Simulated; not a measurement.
# Simulated STM of Au(100)-(2x1)-Li, hollow site, part 3 of 3

Wanted: filled- and empty-state images of Au(100)-(2x1)-Li, hollow site.

Plane-wave DFT, PBE, built-in PAW (the session's first sound run).

So far, work function, upper face (eV): step 2 (relaxation) 2.59; step 3 (images and spectra) 2.61.

**4. Another functional: hamiltonian.xc = "lda"**

This step: plane-wave DFT, LDA, built-in PAW; Tersoff-Hamann images, but for the change named below.

The geometry is kept and the functional is LDA; other changes against the main runs: but for the change named below files.

Input file input.yaml:

```yaml
crystal:
  lattice:
    - [5.7699913345, 0.0, 0.0]
    - [0.0, 2.8849956672, 0.0]
    - [0.0, 0.0, 24.8769245857]
  atoms:
    - { symbol: Au, position: [0.25, 0.5, 0.3416821067] }
    - { symbol: Au, position: [0.75, 0.5, 0.3416821067] }
    - { symbol: Au, position: [0.0, 0.0, 0.4236858123] }
    - { symbol: Au, position: [0.5, 0.0, 0.4236858123] }
    - { symbol: Au, position: [0.25, 0.5, 0.5099699562] }
    - { symbol: Au, position: [0.75, 0.5, 0.5097407658] }
    - { symbol: Au, position: [-0.0060243054, 0.0, 0.5987076925] }
    - { symbol: Au, position: [0.5060243054, 0.0, 0.5987076925] }
    - { symbol: Li, position: [0.25, 0.5, 0.6614979724] }
kpoints:
  mp_grid: { grid: [10, 20, 1] }
hamiltonian:
  xc: lda
scf:
  occupations: { method: fermi_dirac, width: 0.05 }
  convergence: { dr2_threshold: 1.0e-09 }
  n_extra_bands: 20
efield:
  axis: 3
  dipole_correction: true
  ramp_position: 0.97
  ramp_width: 0.06
output:
  band_densities: [{ e_range: [-0.7, 0] }, { e_range: [0, 0.7] }]
  write_potential: true
  write_density: true
  volumetric_format: npy
```

Run with:

```sh
dft run input.yaml --threads 4 --pin off --max-ram 6144MiB --backend cpu --events-out ev --progress --plain --runs-dir out
```

Numbers of over 12 decimals in the logs are rounded to 6 here.

The log of the run:

```text
[...]
Crystal: 9 atoms, lattice volume = 414.111 Å³
Basis set: ecut = 420 eV, 8093 PW (Γ)
Bands: 98, of which v1, the nominal top of the filled ones, is band 78 counted from 1 (77 counted from 0)
Symmetry: 4 space group operations
[...]
k-points: 66 of 200
[...]
SCF iter   1: F=—  HF=-103119.435332 eV  |F-HF|=—  |Δ(HF+E_count)|=         —  Δρ=6.02e-3  dr2=5.99e-1  ethr=1.77e-3  p=0.226 e·Å  D=9.88e-2 V/Å  ΔV_dip=-2.46 eV  dr2_dipole=5.86e-5  V_vac-E_F(+/−)=2.65/5.11 eV  ⟨swp⟩=7.6  Hψ=27847  notcnv=0  defer=449
[...]
SCF iter  10: F=-103119.372505 eV  HF=-103119.372505 eV  |F-HF|=7.28e-11  |Δ(HF+E_count)|=   3.11e-9  Δρ=2.32e-7  dr2=4.70e-10  ethr=1.00e-12  p=0.247 e·Å  D=1.08e-1 V/Å  ΔV_dip=-2.68 eV  dr2_dipole=2.28e-11  V_vac-E_F(+/−)=2.82/5.51 eV  ⟨swp⟩=16.5  Hψ=29592  notcnv=0
SCF 1 converged in 10 iterations: F = -103119.372505 eV  dr2 = 4.70e-10
[...]
SCF converged after 10 iterations
Free energy (F): -103119.372505 eV
[...]
Internal energy: -103119.350427 eV  (E = F + TS)
E sigma→0 (E₀):  -103119.361466 eV
Entropy (-TS):   -0.022078 eV (-2.453 meV/atom)
Fermi energy:    4.014275 eV
Dipole field:    D = 0.107892 V/Å  (p = 0.246913 e·Å, saw-weighted, corrected)
Work function:   Φ+ = 2.8246 eV   Φ− = 5.5086 eV
[...]
--- Band table (eV; the first three rows and the last of 66) ---
  k-point 0: bands = [... 74 lower, 2.2539, 2.2588, 2.7208, 3.7769, 3.7959, 4.0172, 4.2255, 4.6092, ... 16 higher]
  k-point 1: bands = [... 74 lower, 2.1992, 2.2825, 2.8728, 3.8830, 3.9389, 4.0575, 4.3205, 4.7346, ... 16 higher]
  k-point 2: bands = [... 74 lower, 2.1273, 2.3080, 3.2021, 4.0754, 4.1629, 4.3074, 4.6065, 5.0355, ... 16 higher]
  k-point 65: bands = [... 74 lower, 4.6939, 4.7570, 4.8222, 5.3431, 5.6554, 5.8089, 5.8553, 6.7364, ... 16 higher]
--- Band densities, each state counted as filled ---
  window                                       electrons  max residual (eV)  cut levels
  e_range: [-0.7, 0]                            1.830000             3.3e-6           0
  e_range: [0, 0.7]                             1.990000             4.3e-4           0
```

Run time: 63 s. Hardware: 4 threads of Intel Xeon Platinum 8488C (Sapphire Rapids), shared host; peak memory 2.9 GiB; 4.1 min of CPU time.

Numbers from this step:

* energy at zero smearing: -103119.3615 eV
* work function, upper face: 2.825 eV
* work function, lower face: 5.509 eV
* dipole along the normal: 0.2469 e·Å
* decay constant at -0.7 V: 0.9187 Å⁻¹
* decay constant at +0.7 V: 0.8667 Å⁻¹
* step between the vacuum levels: -2.684 eV

Tip height over the top atom over a1 and a2. Constant current at the density 4.913e-05 e/Å^3, sample bias -0.7 V.

Values in Å, 12 rows by 16 columns, each cell a mean:
```
3.51 3.58 3.63 3.67 3.68 3.66 3.63 3.57 3.48 3.40 3.32 3.25 3.23 3.26 3.33 3.41
3.51 3.58 3.63 3.67 3.68 3.66 3.62 3.57 3.48 3.40 3.31 3.25 3.23 3.26 3.33 3.41
3.51 3.58 3.63 3.66 3.67 3.66 3.62 3.57 3.48 3.39 3.31 3.25 3.23 3.26 3.32 3.41
3.50 3.57 3.63 3.66 3.67 3.65 3.62 3.56 3.48 3.39 3.31 3.25 3.22 3.25 3.32 3.40
3.50 3.57 3.62 3.66 3.67 3.65 3.62 3.56 3.47 3.39 3.31 3.24 3.22 3.25 3.32 3.40
3.50 3.57 3.62 3.66 3.67 3.65 3.61 3.56 3.47 3.39 3.31 3.24 3.22 3.25 3.32 3.40
3.50 3.57 3.62 3.66 3.67 3.65 3.62 3.56 3.47 3.39 3.31 3.24 3.22 3.25 3.32 3.40
3.50 3.57 3.63 3.66 3.67 3.65 3.62 3.56 3.47 3.39 3.31 3.25 3.22 3.25 3.32 3.40
3.50 3.57 3.63 3.66 3.67 3.66 3.62 3.56 3.48 3.39 3.31 3.25 3.22 3.26 3.32 3.41
3.51 3.58 3.63 3.66 3.68 3.66 3.62 3.57 3.48 3.39 3.31 3.25 3.23 3.26 3.33 3.41
3.51 3.58 3.63 3.67 3.68 3.66 3.63 3.57 3.48 3.40 3.31 3.25 3.23 3.26 3.33 3.41
3.51 3.58 3.63 3.67 3.68 3.66 3.63 3.57 3.48 3.40 3.32 3.25 3.23 3.26 3.33 3.41
```
Columns: a1 from 0 to 0.95; rows upwards: a2 from 0 to 0.95.

Tip height over the top atom over a1 and a2. Constant current at the density 8.745e-05 e/Å^3, sample bias +0.7 V.

Ten even steps from '_' (3.06 Å) to '@' (3.74 Å):
```
**##%%@@@@@@@@@@%%##**==--..______..--==
**##%%@@@@@@@@@@%%##**==--..______..--==
**##%%@@@@@@@@@@%%##**==--..______..--==
**##%%@@@@@@@@@@%%##**==--..______..--==
**##%%@@@@@@@@@@%%##**==--..______..--==
**##%%@@@@@@@@@@%%##**==--..______..--==
**##%%@@@@@@@@@@%%##**==--..______..--==
**##%%@@@@@@@@@@%%##**==--..______..--==
**##%%@@@@@@@@@@%%##**==--..______..--==
**##%%@@@@@@@@@@%%##**==--..______..--==
**##%%@@@@@@@@@@%%##**==--..______..--==
**##%%@@@@@@@@@@%%##**==--..______..--==
**##%%@@@@@@@@@@%%##**==--..______..--==
**##%%@@@@@@@@@@%%##**==--..______..--==
**##%%@@@@@@@@@@%%##**==--..______..--==
**##%%@@@@@@@@@@%%##**==--..______..--==
**##%%@@@@@@@@@@%%##**==--..______..--==
**##%%@@@@@@@@@@%%##**==--..______..--==
**##%%@@@@@@@@@@%%##**==--..______..--==
**##%%@@@@@@@@@@%%##**==--..______..--==
```
Columns: a1 from 0 to 0.95; rows upwards: a2 from 0 to 0.95.

The work function comes to 2.82 eV, +0.22 eV from the first level.

**5. Another functional: hamiltonian.xc = "rpbe"**

This step: plane-wave DFT, RPBE, built-in PAW; Tersoff-Hamann images, but for the change named below.

The geometry is kept and the functional is RPBE; other changes against the main runs: but for the change named below files.

Changes to input.yaml since step 4:

```diff
@@ -18,3 +18,3 @@
 hamiltonian:
-  xc: lda
+  xc: rpbe
 scf:
```

The log of the run:

```text
[...]
Crystal: 9 atoms, lattice volume = 414.111 Å³
Basis set: ecut = 420 eV, 8093 PW (Γ)
Bands: 98, of which v1, the nominal top of the filled ones, is band 78 counted from 1 (77 counted from 0)
Symmetry: 4 space group operations
[...]
k-points: 66 of 200
[...]
SCF iter   1: F=—  HF=-105512.753018 eV  |F-HF|=—  |Δ(HF+E_count)|=         —  Δρ=3.32e-3  dr2=5.65e-1  ethr=1.77e-3  p=0.226 e·Å  D=9.88e-2 V/Å  ΔV_dip=-2.46 eV  dr2_dipole=1.48e-2  V_vac-E_F(+/−)=2.19/4.65 eV  ⟨swp⟩=7.4  Hψ=27446  notcnv=0  defer=421
[...]
SCF iter  11: F=-105512.710344 eV  HF=-105512.710344 eV  |F-HF|=6.26e-10  |Δ(HF+E_count)|=  3.20e-10  Δρ=1.57e-7  dr2=9.77e-11  ethr=1.00e-12  p=0.221 e·Å  D=9.67e-2 V/Å  ΔV_dip=-2.40 eV  dr2_dipole=4.66e-12  V_vac-E_F(+/−)=2.50/4.90 eV  ⟨swp⟩=15.8  Hψ=26935  notcnv=0
SCF 1 converged in 11 iterations: F = -105512.710344 eV  dr2 = 9.77e-11
[...]
SCF converged after 11 iterations
Free energy (F): -105512.710344 eV
[...]
Internal energy: -105512.688597 eV  (E = F + TS)
E sigma→0 (E₀):  -105512.699471 eV
Entropy (-TS):   -0.021747 eV (-2.416 meV/atom)
Fermi energy:    4.505057 eV
Dipole field:    D = 0.096649 V/Å  (p = 0.221184 e·Å, saw-weighted, corrected)
Work function:   Φ+ = 2.4958 eV   Φ− = 4.9002 eV
[...]
--- Band table (eV; the first three rows and the last of 66) ---
  k-point 0: bands = [... 74 lower, 2.6540, 2.6585, 3.2143, 4.2669, 4.3001, 4.4901, 4.7254, 5.0886, ... 16 higher]
  k-point 1: bands = [... 74 lower, 2.5915, 2.6804, 3.3599, 4.3669, 4.4427, 4.5303, 4.8231, 5.2035, ... 16 higher]
  k-point 2: bands = [... 74 lower, 2.5202, 2.7057, 3.6824, 4.5561, 4.6443, 4.8048, 5.1102, 5.4809, ... 16 higher]
  k-point 65: bands = [... 74 lower, 5.1968, 5.2602, 5.3187, 5.8430, 6.1675, 6.3350, 6.3616, 7.2287, ... 16 higher]
--- Band densities, each state counted as filled ---
  window                                       electrons  max residual (eV)  cut levels
  e_range: [-0.7, 0]                            1.760000             4.6e-6           0
  e_range: [0, 0.7]                             2.020000             4.1e-4           0
```

Elapsed: 64 s, on 4 threads; peak memory 2.9 GiB; 4.2 min of CPU time.

Numbers from this step:

| Property | Result |
| --- | --- |
| energy at zero smearing | -105512.6995 eV |
| work function, upper face | 2.496 eV |
| work function, lower face | 4.900 eV |
| dipole along the normal | 0.2212 e·Å |
| decay constant at -0.7 V | 0.8449 Å⁻¹ |
| decay constant at +0.7 V | 0.7076 Å⁻¹ |
| step between the vacuum levels | -2.404 eV |

Tip height over the top atom over a1 and a2. Constant current at the density 5.914e-05 e/Å^3, sample bias -0.7 V.

Ten even steps from '_' (3.15 Å) to '@' (3.71 Å):
```
**##%%@@@@@@@@@@%%##**==--..______..--==
**##%%@@@@@@@@@@%%##**==--..______..--==
**##%%@@@@@@@@@@%%##**==--..______..--==
**##%%@@@@@@@@@@%%##**==--..______..--==
**##%%@@@@@@@@@@%%##**==--..______..--==
**##%%@@@@@@@@@@%%##**==--..______..--==
**##%%@@@@@@@@@@%%##**==--..______..--==
**##%%@@@@@@@@@@%%##**==--..______..--==
**##%%@@@@@@@@@@%%##**==--..______..--==
**##%%@@@@@@@@@@%%##**==--..______..--==
**##%%@@@@@@@@@@%%##**==--..______..--==
**##%%@@@@@@@@@@%%##**==--..______..--==
**##%%@@@@@@@@@@%%##**==--..______..--==
**##%%@@@@@@@@@@%%##**==--..______..--==
**##%%@@@@@@@@@@%%##**==--..______..--==
**##%%@@@@@@@@@@%%##**==--..______..--==
**##%%@@@@@@@@@@%%##**==--..______..--==
**##%%@@@@@@@@@@%%##**==--..______..--==
**##%%@@@@@@@@@@%%##**==--..______..--==
**##%%@@@@@@@@@@%%##**==--..______..--==
```
Columns: a1 from 0 to 0.95; rows upwards: a2 from 0 to 0.95.

Tip height over the top atom over a1 and a2. Constant current at the density 1.900e-04 e/Å^3, sample bias +0.7 V.

Ten even steps from '_' (2.98 Å) to '@' (3.77 Å):
```
**##%%@@@@@@@@@@%%##**++--::______::--++
**##%%@@@@@@@@@@%%##**++--::______::--++
**##%%@@@@@@@@@@%%##**++--::______::--++
**##%%@@@@@@@@@@%%##**++--::______::--++
**##%%@@@@@@@@@@%%##**++--..______..--++
**##%%@@@@@@@@@@%%##**++--..______..--++
**##%%@@@@@@@@@@%%##**++--..______..--++
**##%%@@@@@@@@@@%%##**==--..______..--==
**##%%@@@@@@@@@@%%##**==--..______..--==
**##%%@@@@@@@@@@%%##**==--..______..--==
**##%%@@@@@@@@@@%%##**==--..______..--==
**##%%@@@@@@@@@@%%##**==--..______..--==
**##%%@@@@@@@@@@%%##**++--..______..--++
**##%%@@@@@@@@@@%%##**++--..______..--++
**##%%@@@@@@@@@@%%##**++--..______..--++
**##%%@@@@@@@@@@%%##**++--::______::--++
**##%%@@@@@@@@@@%%##**++--::______::--++
**##%%@@@@@@@@@@%%##**++--::______::--++
**##%%@@@@@@@@@@%%##**++--::______::--++
**##%%@@@@@@@@@@%%##**++--::______::--++
```
Columns: a1 from 0 to 0.95; rows upwards: a2 from 0 to 0.95.

The work function comes to 2.50 eV, -0.11 eV from the first level.

**6. Varying the input**

This step: plane-wave DFT, PBE, built-in PAW; Tersoff-Hamann images.

A run with a changed input: it repeats the earlier run that gave the images with kpoints.mp_grid.grid from [10, 20, 1] to [3, 5, 1]; its output block differs too.

Changes to input.yaml since step 5:

```diff
@@ -16,5 +16,5 @@
 kpoints:
-  mp_grid: { grid: [10, 20, 1] }
+  mp_grid: { grid: [3, 5, 1] }
 hamiltonian:
-  xc: rpbe
+  xc: pbe
 scf:
```

The log of the run:

```text
[...]
Crystal: 9 atoms, lattice volume = 414.111 Å³
Basis set: ecut = 420 eV, 8093 PW (Γ)
Bands: 98, of which v1, the nominal top of the filled ones, is band 78 counted from 1 (77 counted from 0)
Symmetry: 4 space group operations
[...]
k-points: 6 of 15
[...]
SCF iter   1: F=—  HF=-105398.600113 eV  |F-HF|=—  |Δ(HF+E_count)|=         —  Δρ=4.32e-3  dr2=8.22e-1  ethr=1.77e-3  p=0.226 e·Å  D=9.88e-2 V/Å  ΔV_dip=-2.46 eV  dr2_dipole=3.63e-2  V_vac-E_F(+/−)=2.28/4.74 eV  ⟨swp⟩=7.5  Hψ=2481  notcnv=0  defer=37
[...]
SCF iter  12: F=-105398.537510 eV  HF=-105398.537510 eV  |F-HF|=3.64e-10  |Δ(HF+E_count)|=  6.40e-10  Δρ=1.89e-7  dr2=2.89e-10  ethr=1.00e-12  p=0.222 e·Å  D=9.68e-2 V/Å  ΔV_dip=-2.41 eV  dr2_dipole=1.23e-13  V_vac-E_F(+/−)=2.68/5.09 eV  ⟨swp⟩=4.0  Hψ=1483  notcnv=0
SCF 1 converged in 12 iterations: F = -105398.537510 eV  dr2 = 2.89e-10
[...]
SCF converged after 12 iterations
Free energy (F): -105398.537510 eV
[...]
Internal energy: -105398.503631 eV  (E = F + TS)
E sigma→0 (E₀):  -105398.520571 eV
Entropy (-TS):   -0.033878 eV (-3.764 meV/atom)
Fermi energy:    4.343643 eV
Dipole field:    D = 0.096808 V/Å  (p = 0.221547 e·Å, saw-weighted, corrected)
Work function:   Φ+ = 2.6801 eV   Φ− = 5.0884 eV
[...]
--- Band table (eV; the first three rows and the last of 6) ---
  k-point 0: bands = [... 74 lower, 2.4894, 2.5197, 3.0536, 4.0860, 4.1159, 4.3154, 4.5138, 4.9329, ... 16 higher]
  k-point 1: bands = [... 74 lower, 2.4665, 2.5290, 4.3295, 4.7721, 4.8639, 5.5998, 5.6011, 6.0973, ... 16 higher]
  k-point 2: bands = [... 74 lower, 2.9159, 3.9357, 5.6842, 5.9489, 6.2521, 6.2795, 7.2212, 7.3091, ... 16 higher]
  k-point 5: bands = [... 74 lower, 3.4051, 3.4540, 4.7070, 4.9395, 6.2880, 6.6819, 7.0409, 7.7502, ... 16 higher]
--- Band densities, each state counted as filled ---
  window                                       electrons  max residual (eV)  cut levels
  e_range: [-0.7, 0]                            1.200000             3.7e-6           0
  e_range: [0, 0.7]                             2.933333             2.5e-4           0
```

Wall time 6.9 s (4 threads); peak memory 1.1 GiB.

```
                                      quantity  this run  earlier run  difference
                work function, upper face (eV)     2.680        2.606       0.074
                work function, lower face (eV)     5.088        5.085      0.0035
                 dipole along the normal (e·Å)    0.2215       0.2280     -0.0065
                decay constant at -0.7 V (Å⁻¹)    0.8659       0.8755     -0.0096
corrugation at -0.7 V, setpoint from 3.5 Å (Å)    0.5379       0.5135       0.024
                decay constant at +0.7 V (Å⁻¹)    0.7355       0.8202      -0.085
corrugation at +0.7 V, setpoint from 3.5 Å (Å)    0.6636       0.7519      -0.088
```

What moves beyond 0.01 in its unit (for the dipole 0.5 % and 5e-5 e·Å, for corrugations under 0.1 Å a tenth of their size): corrugation at +0.7 V, setpoint from 3.5 Å (-0.0884 Å), decay constant at +0.7 V (-0.0847 Å⁻¹), work function, upper face (+0.0737 eV), dipole along the normal (-0.00646 e·Å) and corrugation at -0.7 V, setpoint from 3.5 Å (+0.0243 Å).

The change shows in the results, which are not taken further.

**7. Varying the input**

An input spoilt on purpose, to show how the run answers: it repeats the earlier run that gave the images with efield.ramp_position from 0.97 to 0.484, and scf.max_iter set to 60; its output block differs too.

Changes to input.yaml since step 6:

```diff
@@ -16,3 +16,3 @@
 kpoints:
-  mp_grid: { grid: [3, 5, 1] }
+  mp_grid: { grid: [10, 20, 1] }
 hamiltonian:
@@ -23,2 +23,3 @@
   n_extra_bands: 20
+  max_iter: 60
 efield:
@@ -26,3 +27,3 @@
   dipole_correction: true
-  ramp_position: 0.97
+  ramp_position: 0.484
   ramp_width: 0.06
```

The log of the run:

```text
scf.n_extra_bands = 20 over 78 filled bands (N_el = 155.0): the run solves 98 bands
Engine: dft, x86_64-unknown-linux-gnu
Pseudopotentials: kind: paw
Pseudopotential: Au, paw, valence charge 19, recommended cutoff 420 eV (normal), Au.paw
Pseudopotential: Li, paw, valence charge 3, recommended cutoff 420 eV (normal), Li.paw
Functional definition: PBE
  parameter kappa = 0.804
  parameter beta = 0.066725
  exchange = pbe_x(kappa = kappa, mu = beta*pi^2/3)
  correlation = pbe_c(beta = beta)
Crystal: 9 atoms, lattice volume = 414.111 Å³
Basis set: ecut = 420 eV, 8093 PW (Γ)
Bands: 98, of which v1, the nominal top of the filled ones, is band 78 counted from 1 (77 counted from 0)
Symmetry: 4 space group operations
Space group: Pmm2 (ITA 25), of the structure as read, at distance tolerance 7.5e-5 Å
k-points: 66 of 200
Non-local potential: Au, projectors of the file, l = 0: 3, l = 1: 2, l = 2: 2, l = 3: 1
Non-local potential: Li, projectors of the file, l = 0: 3, l = 1: 2, l = 2: 1
PAW form: soft (Blöchl's): semilocal exchange-correlation on the pseudo side does not see the compensation charge
PAW one-centre angular grid: Au, 590 points (default); XC on 64 Gauss nodes
PAW one-centre angular grid: Li, 110 points (default); XC on 64 Gauss nodes
Initial density: superposition of atomic densities (neutral atoms: chi_scale 0, normalization atom), corrected by the library's trained network
Initial wavefunctions: pseudopotential atomic-orbital guess
Functional: x = pbe(κ = 0.804, μ = 0.219515), c = pbe(β = 0.066725)
Error: efield: ion 4 (Au) at fractional coordinate 0.5100 along the field axis lies inside the sawtooth ramp with 2 of the planes that the density is read on at each end, [0.4729, 0.5551] — the ramp must sit in vacuum (an ion there feels the fictitious reversed slope); set or move the ramp (efield.ramp_position / ramp_width) or move the geometry
```

The job ended after 0.5 s (4 threads; peak memory 1.2 GiB).

The input was rejected at the start.

The program's message: “Error: efield: ion 4 (Au) at fractional coordinate 0.5100 along the field axis lies inside the sawtooth ramp with 2 of the planes that the density is read on at each end, [0.4729, 0.5551] — the ramp m …”

The fault put into the input: the ramp among the atoms.

**8. Summary of results**

| Property | Result |
| --- | --- |
| work function | 2.61 eV |
| filled states, sample bias -0.2 V, setpoint the mean density at 3.5 Å | corrugation 0.50 Å, highest 1.4 Å off the nearest upper atom (Li) |
| filled states, sample bias -0.7 V, setpoint the mean density at 3.5 Å | corrugation 0.51 Å, highest 1.4 Å off the nearest upper atom (Li) |
| filled states, sample bias -1.5 V, setpoint the mean density at 3.5 Å | corrugation 0.47 Å, highest 1.4 Å off the nearest upper atom (Li) |
| empty states, sample bias +0.2 V, setpoint the mean density at 3.5 Å | corrugation 0.69 Å, highest 1.4 Å off the nearest upper atom (Li) |
| empty states, sample bias +0.7 V, setpoint the mean density at 3.5 Å | corrugation 0.75 Å, highest 1.4 Å off the nearest upper atom (Li) |
| empty states, sample bias +1.5 V, setpoint the mean density at 3.5 Å | corrugation 1.1 Å, highest 1.4 Å off the nearest upper atom (Li) |

The bright spots lie over a site between the upper atoms in the filled states and over a site between the upper atoms in the empty states, with corrugations from 0.47 to 1.1 Å. Between 3 and 5 Å the density falls as exp(−2κz) with κ from 0.63 to 0.90 Å⁻¹, so the current drops by a factor of 3.5 to 6.0 per ångström. The Tersoff-Hamann model takes an s-wave tip and leaves out forces between tip and sample. The in-plane cell was held at the value typed in, not relaxed. Spin-orbit coupling is left out, which matters for the bands of elements this heavy.

[Logs are printed without paths, hosts, clocks, repeated set-up lines and the standing remarks that a program may print on its own settings, such as how far it seeks lower states.]

[Hosts, paths, dates, database ids (printed as entryN), source tags and the programs' standing remarks are cut or masked in the printed files.]
